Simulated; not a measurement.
# Simulated STM of Cu(100)-p(2x2)-Au, bridge site, part 2 of 2

What would an STM show on Cu(100)-p(2x2)-Au, bridge site at several biases?

Plane-wave DFT, PBE, built-in PAW (the session's first sound run).

So far, work function, upper face (eV): step 2 (relaxing the slab, PBE) 4.62; step 3 (images and spectra, PBE) 4.63; step 4 (another functional: hamiltonian.xc = "rpbe") 4.47.

## Step 5: Another functional: hamiltonian.xc = "lda"

This step: plane-wave DFT, LDA, built-in PAW; Tersoff-Hamann images, but for the change named below.

The geometry is kept and the functional is LDA; other changes against the main runs: but for the change named below files.

input.yaml reads:

```yaml
crystal:
  lattice:
    - [5.1053109602, 0.0, 0.0]
    - [0.0, 5.1053109602, 0.0]
    - [0.0, 0.0, 24.8317506077]
  atoms:
    - { symbol: Cu, position: [0.25, 0.25, 0.3423036955] }
    - { symbol: Cu, position: [0.25, 0.75, 0.3423036955] }
    - { symbol: Cu, position: [0.75, 0.25, 0.3423036955] }
    - { symbol: Cu, position: [0.75, 0.75, 0.3423036955] }
    - { symbol: Cu, position: [0.0, 0.0, 0.4149928921] }
    - { symbol: Cu, position: [0.0, 0.5, 0.4149928921] }
    - { symbol: Cu, position: [0.5, 0.0, 0.4149928921] }
    - { symbol: Cu, position: [0.5, 0.5, 0.4149928921] }
    - { symbol: Cu, position: [0.25, 0.2526267638, 0.4885488145] }
    - { symbol: Cu, position: [0.25, 0.7473732362, 0.4885488145] }
    - { symbol: Cu, position: [0.75, 0.2519819761, 0.4894604661] }
    - { symbol: Cu, position: [0.75, 0.7480180239, 0.4894604661] }
    - { symbol: Cu, position: [-0.0061699967, 0.0, 0.5599290887] }
    - { symbol: Cu, position: [0.0018826385, 0.5, 0.5631756992] }
    - { symbol: Cu, position: [0.5061699967, 0.0, 0.5599290887] }
    - { symbol: Cu, position: [0.4981173615, 0.5, 0.5631756992] }
    - { symbol: Au, position: [0.25, 0.0, 0.6444921886] }
kpoints:
  mp_grid: { grid: [12, 12, 1] }
hamiltonian:
  xc: lda
scf:
  occupations: { method: fermi_dirac, width: 0.05 }
  convergence: { dr2_threshold: 1.0e-09 }
  n_extra_bands: 33
efield:
  axis: 3
  dipole_correction: true
  ramp_position: 0.97
  ramp_width: 0.06
output:
  band_densities: [{ e_range: [-0.4, 0] }, { e_range: [0, 0.4] }]
  write_potential: true
  write_density: true
  volumetric_format: npy
```

On the command line:

```console
> dft run input.yaml --threads 4 --pin off --max-ram 12288MiB --backend cpu --events-out ev --progress --plain --runs-dir out
```

Elapsed: 3.4 min, on 4 threads of Intel Xeon Platinum 8488C (Sapphire Rapids), shared host; peak memory 7 GiB; 13 min of CPU time.

Numbers from this step:

* energy at zero smearing: -117748.3088 eV
* work function, upper face: 4.988 eV
* work function, lower face: 4.869 eV
* dipole along the normal: -0.01723 e·Å
* decay constant at -0.4 V: 1.264 Å⁻¹
* decay constant at +0.4 V: 1.248 Å⁻¹
* step between the vacuum levels: 0.1196 eV

Tip height over the top atom over a1 and a2. Constant current at the density 3.641e-05 e/Å^3, sample bias -0.4 V.

Ten even steps from '_' (1.86 Å) to '@' (3.45 Å):
```
%%%%@@@@@@@@@@@@%%%%##**++++++++**##
%%%%@@@@@@@@@@@@%%%%##**++====++**##
##%%%%@@@@@@@@%%%%##**++========++**
####%%%%%%%%%%%%####**++==----==++**
**######%%%%######**++==--::::--==++
++****########****++==--::....::--==
==++++********++++==--::..____..::--
--====++++++++====--::..________..::
----============----::..________..::
--====++++++++====--::..________..::
==++++********++++==--::..____..::--
++****########****++==--::....::--==
**######%%%%######**++==--::::--==++
####%%%%%%%%%%%%####**++==----==++**
##%%%%@@@@@@@@%%%%##**++========++**
%%%%@@@@@@@@@@@@%%%%##**++====++**##
%%%%@@@@@@@@@@@@%%%%##**++++++++**##
%%@@@@@@@@@@@@@@@@%%##**++++++++**##
```
Columns: a1 from 0 to 0.944; rows upwards: a2 from 0 to 0.944.

Tip height over the top atom over a1 and a2. Constant current at the density 4.797e-05 e/Å^3, sample bias +0.4 V.

Values in Å, 12 rows by 16 columns, each cell a mean:
```
3.20 3.31 3.39 3.43 3.45 3.43 3.38 3.30 3.17 3.02 2.84 2.68 2.61 2.69 2.86 3.04
3.13 3.24 3.32 3.36 3.38 3.36 3.31 3.23 3.10 2.94 2.76 2.60 2.53 2.61 2.78 2.96
2.96 3.08 3.16 3.21 3.22 3.21 3.16 3.07 2.93 2.77 2.59 2.42 2.36 2.44 2.61 2.79
2.77 2.89 2.98 3.03 3.04 3.03 2.97 2.88 2.74 2.58 2.39 2.23 2.17 2.24 2.41 2.59
2.49 2.61 2.70 2.75 2.77 2.75 2.69 2.60 2.46 2.29 2.12 1.99 1.94 2.00 2.14 2.31
2.33 2.45 2.54 2.60 2.61 2.59 2.54 2.44 2.30 2.15 2.00 1.88 1.84 1.89 2.01 2.16
2.43 2.56 2.65 2.70 2.72 2.70 2.64 2.55 2.40 2.24 2.08 1.95 1.90 1.96 2.09 2.26
2.66 2.78 2.87 2.92 2.94 2.92 2.86 2.77 2.63 2.46 2.28 2.13 2.07 2.14 2.30 2.48
2.92 3.04 3.12 3.17 3.18 3.17 3.12 3.03 2.89 2.73 2.54 2.38 2.31 2.39 2.56 2.75
3.07 3.19 3.27 3.31 3.33 3.31 3.26 3.18 3.04 2.89 2.70 2.54 2.47 2.55 2.72 2.90
3.19 3.30 3.37 3.42 3.43 3.42 3.37 3.29 3.16 3.00 2.83 2.66 2.60 2.68 2.85 3.02
3.22 3.33 3.41 3.45 3.47 3.45 3.40 3.32 3.19 3.04 2.87 2.70 2.64 2.72 2.88 3.06
```
Columns: a1 from 0 to 0.944; rows upwards: a2 from 0 to 0.944.

The work function comes to 4.99 eV, +0.36 eV from the first level.

## Step 6: A changed input

This step: plane-wave DFT, PBE, built-in PAW; Tersoff-Hamann images.

A run with a changed input: it repeats the earlier run that gave the images with kpoints.mp_grid.grid from [12, 12, 1] to [3, 3, 1]; its output block differs too.

Edit input.yaml of step 5 so:

```diff
@@ -24,5 +24,5 @@
 kpoints:
-  mp_grid: { grid: [12, 12, 1] }
+  mp_grid: { grid: [3, 3, 1] }
 hamiltonian:
-  xc: lda
+  xc: pbe
 scf:
```

Wall time 19 s (4 threads); peak memory 2.4 GiB.

```tsv
quantity	this run	earlier run	difference
work function, upper face (eV)	4.710	4.625	0.085
work function, lower face (eV)	4.554	4.509	0.045
dipole along the normal (e·Å)	-0.02253	-0.01672	-0.0058
decay constant at -0.4 V (Å⁻¹)	1.226	1.214	0.012
corrugation at -0.4 V, setpoint from 3 Å (Å)	1.412	1.665	-0.25
decay constant at +0.4 V (Å⁻¹)	1.066	1.195	-0.13
corrugation at +0.4 V, setpoint from 3 Å (Å)	1.483	1.686	-0.20
```

What moves beyond 0.01 in its unit (for the dipole 0.5 % and 5e-5 e·Å, for corrugations under 0.1 Å a tenth of their size): dipole along the normal (-0.00581 e·Å), corrugation at -0.4 V, setpoint from 3 Å (-0.253 Å), corrugation at +0.4 V, setpoint from 3 Å (-0.203 Å), decay constant at +0.4 V (-0.13 Å⁻¹) and work function, upper face (+0.0851 eV), among others.

The change shows in the results, which are not taken further.

## Step 7: A changed input

Another changed input: it repeats the earlier run that gave the images with kpoints.mp_grid.grid from [12, 12, 1] to [15, 15, 1] and basis.ecutwfc to 250 eV; its output block differs too.

Edit input.yaml of step 6 so:

```diff
@@ -24,3 +24,3 @@
 kpoints:
-  mp_grid: { grid: [3, 3, 1] }
+  mp_grid: { grid: [15, 15, 1] }
 hamiltonian:
@@ -41 +41,3 @@
   volumetric_format: npy
+basis:
+  ecutwfc: "250 eV"
```

Run time: 2.4 min. Hardware: 4 threads; peak memory 4.2 GiB; 9.6 min of CPU time.

```tsv
quantity	this run	earlier run	difference
work function, upper face (eV)	4.771	4.625	0.15
work function, lower face (eV)	4.518	4.509	0.0091
dipole along the normal (e·Å)	-0.03657	-0.01672	-0.020
decay constant at -0.4 V (Å⁻¹)	1.193	1.214	-0.021
corrugation at -0.4 V, setpoint from 3 Å (Å)	1.579	1.665	-0.086
decay constant at +0.4 V (Å⁻¹)	1.181	1.195	-0.015
corrugation at +0.4 V, setpoint from 3 Å (Å)	1.667	1.686	-0.019
```

What moves beyond 0.01 in its unit (for the dipole 0.5 % and 5e-5 e·Å, for corrugations under 0.1 Å a tenth of their size): dipole along the normal (-0.0199 e·Å), work function, upper face (+0.146 eV), corrugation at -0.4 V, setpoint from 3 Å (-0.0858 Å), decay constant at -0.4 V (-0.0213 Å⁻¹) and corrugation at +0.4 V, setpoint from 3 Å (-0.0192 Å), among others.

With this change the program also warns of density in the ramp of the sawtooth; these numbers are not the system's.

## Step 8: Summary of results

| Property | Result |
| --- | --- |
| work function | 4.63 eV |
| filled states, sample bias -0.05 V, setpoint the mean density at 3 Å | corrugation 1.8 Å, highest over Au |
| filled states, sample bias -0.05 V, setpoint the mean density at 4.5 Å | corrugation 1.1 Å, highest over Au |
| filled states, sample bias -0.4 V, setpoint the mean density at 3 Å | corrugation 1.7 Å, highest over Au |
| filled states, sample bias -0.4 V, setpoint the mean density at 4.5 Å | corrugation 0.97 Å, highest over Au |
| filled states, sample bias -1.2 V, setpoint the mean density at 3 Å | corrugation 1.7 Å, highest over Au |
| filled states, sample bias -1.2 V, setpoint the mean density at 4.5 Å | corrugation 0.90 Å, highest over Au |
| empty states, sample bias +0.05 V, setpoint the mean density at 3 Å | corrugation 1.1 Å, highest over Au |
| empty states, sample bias +0.05 V, setpoint the mean density at 4.5 Å | corrugation 0.61 Å, highest over Au |
| empty states, sample bias +0.4 V, setpoint the mean density at 3 Å | corrugation 1.7 Å, highest over Au |
| empty states, sample bias +0.4 V, setpoint the mean density at 4.5 Å | corrugation 1.0 Å, highest over Au |
| empty states, sample bias +1.2 V, setpoint the mean density at 3 Å | corrugation 1.6 Å, highest over Au |
| empty states, sample bias +1.2 V, setpoint the mean density at 4.5 Å | corrugation 0.80 Å, highest over Au |

What this shows: The bright spots lie over Au in the filled states and over Au in the empty states, with corrugations from 0.61 to 1.8 Å. Between 3 and 5 Å the density falls as exp(−2κz) with κ from 1.06 to 1.24 Å⁻¹, so the current drops by a factor of 8.4 to 12 per ångström. Windows of 0.1 eV or less hold few states of the mesh, so their images are sensitive to sampling. The Tersoff-Hamann model takes an s-wave tip and leaves out forces between tip and sample. The in-plane cell was held at the value typed in, not relaxed. Spin-orbit coupling is left out, which matters for the bands of elements this heavy.

[Logs are printed without paths, hosts, clocks, repeated set-up lines and the standing remarks that a program may print on its own settings, such as how far it seeks lower states.]

[Hosts, paths, dates, database ids (printed as entryN), source tags and the programs' standing remarks are cut or masked in the printed files.]
